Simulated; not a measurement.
# Quasiparticle gap of SnS (rocksalt (001) film, 2 layers), part 2 of 2

Wanted: the gap of SnS (rocksalt (001) film, 2 layers) with a many-body correction, and the time that it takes.

PBEsol, then G0W0 on it, plane waves, PAW. Known limits of the many-body steps: finite bands, screening cutoff and k mesh; no spin-orbit coupling in G0W0; screening cutoff under 40 eV in some runs.

So far. Step 2 (Bands along the symmetry lines): Over mesh and path the gap is 1.157 eV, direct, at k = (0.400, 0.000, 0.000). On the 6×6×1 mesh alone the same run gives 1.685 eV, so that mesh misses an edge of PBEsol: 1.685 − 1.157 = +0.528 eV. The program's warnings for this run: xc potential rough in thin density. Step 3 (G0W0 on the 4×4×1 mesh): Over 4 of 6 irreducible mesh points the G0W0 gap is 2.435 eV, from k = (0.250, 0.250, 0.000) to k = Γ. The PBEsol gap of this run on the mesh is 1.866 eV.

### 4. Spin-orbit coupling

This run has two-component orbitals with spin-orbit coupling.

This step: DFT, PBEsol with spin-orbit coupling, plane waves, PAW; PAW set soft_1.

File input.yaml:

```yaml
crystal:
  lattice:
    - [4.1012193309, 0.0, 0.0]
    - [0.0, 4.1012193309, 0.0]
    - [0.0, 0.0, 28.7]
  atoms:
    - { symbol: Sn, position: [0.0, 0.0, 0.4521656595] }
    - { symbol: S, position: [0.5, 0.5, 0.4588981289] }
    - { symbol: Sn, position: [0.5, 0.5, 0.5478343405] }
    - { symbol: S, position: [0.0, 0.0, 0.5411018711] }
  periodic: [true, true, false]
kpoints:
  mp_grid: { grid: [6, 6, 1] }
  band_path:
    path:
      - [0.0, 0.0, 0.0]
      - [0.5, 0.0, 0.0]
      - [0.5, 0.5, 0.0]
      - [0.0, 0.5, 0.0]
      - [0.4, 0.0, 0.0]
    npoints: 1
hamiltonian:
  xc: pbesol
  pseudopotentials: { kind: paw_fr, paw: { folder: soft_1 }, xc_functional: pbe }
scf:
  occupations: { method: fermi_dirac, width: 0.02 }
  n_extra_bands: 10
magnetization:
  noncollinear: true
  spin_orbit: true
output:
  eigenvalues: true
```

The run is started by

```
$ dft run input.yaml --threads 8 --pin off --max-ram 17510MiB --backend cpu --events-out ev --progress --plain --runs-dir out
```

Numbers of over 12 decimals in the logs are rounded to 6 here.

The log of the run:

```text
[...]
non-collinear run that drives no moment, with spin-orbit: no starting moment large enough to seed its density (crystal.atoms[].spin), no starting occupations that ask for one, no magnetisation constraint and no magnetic field, so the semilocal B_xc is pinned to zero
Crystal: 4 atoms, lattice volume = 482.734 Å³
Basis set: ecut = 420 eV, 9447 PW (Γ)
Bands: 50, of which v1, the nominal top of the filled ones, is band 40 counted from 1 (39 counted from 0)
Symmetry: 16 space group operations + 16 with time reversal
[...]
k-points: 10 of 36
Projection manifold: j_resolved (fully-relativistic pseudo-atomic orbitals)
[...]
SCF iter   1: F=—  HF=-13675.942321 eV  |F-HF|=—  |Δ(HF+E_count)|=         —  Δρ=1.52e-2  dr2=2.52e0  dr2_m=0.00e0 (ungated)  ethr=3.10e-3  |M|=0.00e0 ∫|m|=0.00e0 μB  |m|>n=0.0e0 m-floor=0.0e0 τ_xc=0.0e0  β_m=0.30  ⟨swp⟩=13.5  Hψ=1730  notcnv=0  defer=2
[...]
spin=Noncollinear: Resta preconditioning applied to the charge; magnetization (m_x, m_y, m_z) channels mix plain (no charge-response kernel on spin).
SCF iter   2: F=—  HF=-13675.287628 eV  |F-HF|=—  |Δ(HF+E_count)|=   6.55e-1  Δρ=7.05e-3  dr2=3.45e-1  dr2_m=0.00e0 (ungated)  ethr=3.10e-3  |M|=0.00e0 ∫|m|=0.00e0 μB  |m|>n=0.0e0 m-floor=0.0e0 τ_xc=0.0e0  β_m=0.38  ⟨swp⟩=3.6  Hψ=432  notcnv=0  defer=44
[...]
SCF iter   9: F=-13675.220931 eV  HF=-13675.220931 eV  |F-HF|=4.89e-9  |Δ(HF+E_count)|=   8.48e-8  Δρ=7.01e-7  dr2=2.64e-9  dr2_m=0.00e0 (ungated)  ethr=2.50e-10  |M|=0.00e0 ∫|m|=0.00e0 μB  |m|>n=0.0e0 m-floor=0.0e0 τ_xc=0.0e0  ⟨swp⟩=20.9  Hψ=1427  notcnv=0
SCF 1 converged in 9 iterations: F = -13675.220931 eV  dr2 = 2.64e-9
[...]
SCF converged after 9 iterations
Magnetization: |M| = 0.0000 μB,  M = (+0.0000, +0.0000, +0.0000) μB
Absolute magnetization: 0.0000 μB (∫|m|)
  site 0: m = (+0.0000, +0.0000, +0.0000) μB, |m| = 0.0000 μB  (R = 1.05 Å)
  site 1: m = (+0.0000, +0.0000, +0.0000) μB, |m| = 0.0000 μB  (R = 1.05 Å)
  site 2: m = (+0.0000, +0.0000, +0.0000) μB, |m| = 0.0000 μB  (R = 1.05 Å)
  site 3: m = (+0.0000, +0.0000, +0.0000) μB, |m| = 0.0000 μB  (R = 1.05 Å)
Free energy (F): -13675.220931 eV
[...]
Internal energy: -13675.220931 eV  (E = F + TS)
E sigma→0 (E₀):  -13675.220931 eV
Fermi energy:    -3.864626 eV
[...]
--- Band table (eV; the first three rows and the last of 10) ---
  k-point 0: bands = [... 36 lower, -6.4843, -6.4843, -4.8880, -4.8880, -2.9588, -2.9588, -0.8241 (-0.8241°), -0.8241 (-0.8241°), ... 6 higher]
  k-point 1: bands = [... 36 lower, -5.7934, -5.7934, -5.0280, -5.0280, -2.7788, -2.7788, -1.3860 (-1.3860°), -1.3860 (-1.3860°), ... 6 higher]
  k-point 2: bands = [... 36 lower, -5.3369, -5.3369, -4.6769, -4.6769, -3.0522, -3.0522, -2.2101, -2.2101, ... 6 higher]
  k-point 9: bands = [... 36 lower, -6.3810, -6.3810, -6.3810, -6.3810, -0.6280, -0.6280, -0.6280, -0.6280, ... 6 higher]
  ° read free of the cell's end (the report's vacuum.weakly_bound_levels)
```

Wall time 13 s (8 threads of Arm Neoverse V1, shared host); peak memory 2.6 GiB; 92 s of CPU time.

Numbers from this step:

| Property | Result |
| --- | --- |
| gap | 1.112 eV |
| valence top at | k = (0.400, 0.000, 0.000) |
| conduction bottom at | k = (0.400, 0.000, 0.000) |
| least direct gap | 1.112 eV |
| cell height | 28.7 Å |
| thickness between outer atoms | 2.746 Å |
| ionisation potential (top face) | 4.468 eV |
| electron affinity (top face) | 3.356 eV |

Over mesh and listed points the gap is 1.112 eV, direct, at k = (0.400, 0.000, 0.000). On the 6×6×1 mesh alone the same run gives 1.625 eV, so that mesh misses an edge of PBEsol+SOC: 1.625 − 1.112 = +0.513 eV. PBEsol+SOC against PBEsol: 1.112 − 1.157 = −0.045 eV, with the same mesh, set of files (read in its fully relativistic form for the spin-orbit run) and cutoff, and both edges at the same k points. The spin-orbit run sees mesh and listed points alone, so its gap is an upper bound: the coupling can move an edge off these points, and the change over the zone, its sign included where it is small, is not known.

### 5. Side by side

Each gap is the least one over the points named; times are wall times on shared hosts, not benchmarks. A G0W0 time includes the run's own self-consistent start. Runs with listed points see these and the mesh alone, so an edge that moves elsewhere is missed. Rows marked * are further runs, not shown as steps, whose inputs differ from the G0W0 step on the same start in the columns given; solver thresholds can differ too.

| level | mesh | files, cutoff | bands summed, screening | points | gap (eV) | valence top | conduction bottom | least direct gap (eV) | time |
| --- | --- | --- | --- | --- | --- | --- | --- | --- | --- |
| PBEsol | 6×6×1 | soft_1 PAW, 420 eV | - | mesh and path | 1.157 | (0.400, 0.000, 0.000) | (0.400, 0.000, 0.000) | 1.157 | 4 s |
| PBEsol+SOC | 6×6×1 | soft_1 PAW, 420 eV | - | mesh and listed points | 1.112 | (0.400, 0.000, 0.000) | (0.400, 0.000, 0.000) | 1.112 | 13 s |
| G0W0@PBEsol* | 4×4×1 | soft_1 PAW, 420 eV | 182, 28 eV | 4 of 6 irreducible mesh points | 2.291 | (0.250, 0.250, 0.000) | Γ | 2.430 | 13 s |
| G0W0@PBEsol | 4×4×1 | soft_1 PAW, 420 eV | 407, 50 eV | 4 of 6 irreducible mesh points | 2.435 | (0.250, 0.250, 0.000) | Γ | 2.547 | 45 s |

### 6. Summary of results

| Property | Result |
| --- | --- |
| PBEsol gap over mesh and path | 1.157 eV, direct, at k = (0.400, 0.000, 0.000) |
| G0W0@PBEsol gap over 4 of 6 irreducible mesh points | 2.435 eV, from k = (0.250, 0.250, 0.000) to k = Γ |
| PBEsol+SOC gap over mesh and listed points | 1.112 eV |
| GW settings | 4×4×1 mesh, 387 empty bands, screening to 50 eV, PAW set soft_1 files |
| known limits | finite bands, screening cutoff and k mesh; no spin-orbit coupling in G0W0; screening cutoff under 40 eV in some runs |

**Reading.** Over 4 of 6 irreducible mesh points the G0W0 gap is 2.435 eV, from k = (0.250, 0.250, 0.000) to k = Γ. The PBEsol gap of this run on the mesh is 1.866 eV. The two states that bound the G0W0 gap lie that far apart at the start, so the correction of the gap is 2.435 − 1.866 = +0.569 eV. The valence state moves by −4.981 − (−4.803) = −0.178 eV and the conduction state by −2.546 − (−2.937) = +0.391 eV, on the run's own scale; with 182 bands the edge states move by +0.119 and +0.543 eV, so the split between the edges depends on the bands and cutoff. Over mesh and path, PBEsol puts the valence top at k = (0.400, 0.000, 0.000) and conduction bottom at k = (0.400, 0.000, 0.000), where no G0W0 correction was computed. The G0W0 gap over the whole zone is therefore not known from this run; at its settings it can only be equal to or under the 2.435 eV found, and no correction is carried over from another point. For the start itself the gap is 1.157 eV over mesh and path and 1.866 eV on the mesh of the G0W0 run, in runs that differ in mesh (6×6×1 and 4×4×1). From 182 bands and 28 eV to 407 bands and 50 eV the gap moves by 2.435 − 2.291 = +0.144 eV; bands and screening cutoff rise together, so their parts are not told apart. Two runs can't test a law of convergence, so the limit is not known. PBEsol+SOC against PBEsol: 1.112 − 1.157 = −0.045 eV, with the same mesh, set of files (read in its fully relativistic form for the spin-orbit run) and cutoff, and both edges at the same k points. The spin-orbit run sees mesh and listed points alone, so its gap is an upper bound: the coupling can move an edge off these points, and the change over the zone, its sign included where it is small, is not known. What spin-orbit coupling does to the G0W0 levels was not computed, so no sum with the G0W0 gap is formed. The G0W0 runs are scalar-relativistic. No pair of G0W0 runs that differ in the mesh alone is shown (4×4×1 is a supercell whose nearest images lie 16 Å apart), so the error from the mesh is not known here. G0W0 is shown with one set of atomic data (soft_1 PAW), so the error from the files is not known here. A screening cutoff under 40 eV is crude: G0W0@PBEsol with 182 bands at 28 eV.

[Paths, hosts, dates, memory and timing lines, banners, echoed tables and standing remarks are left out of the program output.]

[Logs are printed without paths, hosts, clocks, repeated set-up lines and the standing remarks that a program may print on its own settings, such as how far it seeks lower states.]

[Runs of the session that timed out or met a known fault of the program may be left out.]

[Cells called generated may have been cut or substituted from an entry of the Crystallography Open Database or the Materials Project.]

[Hosts, paths, dates, database ids (printed as entryN), source tags and the programs' standing remarks are cut or masked in the printed files.]
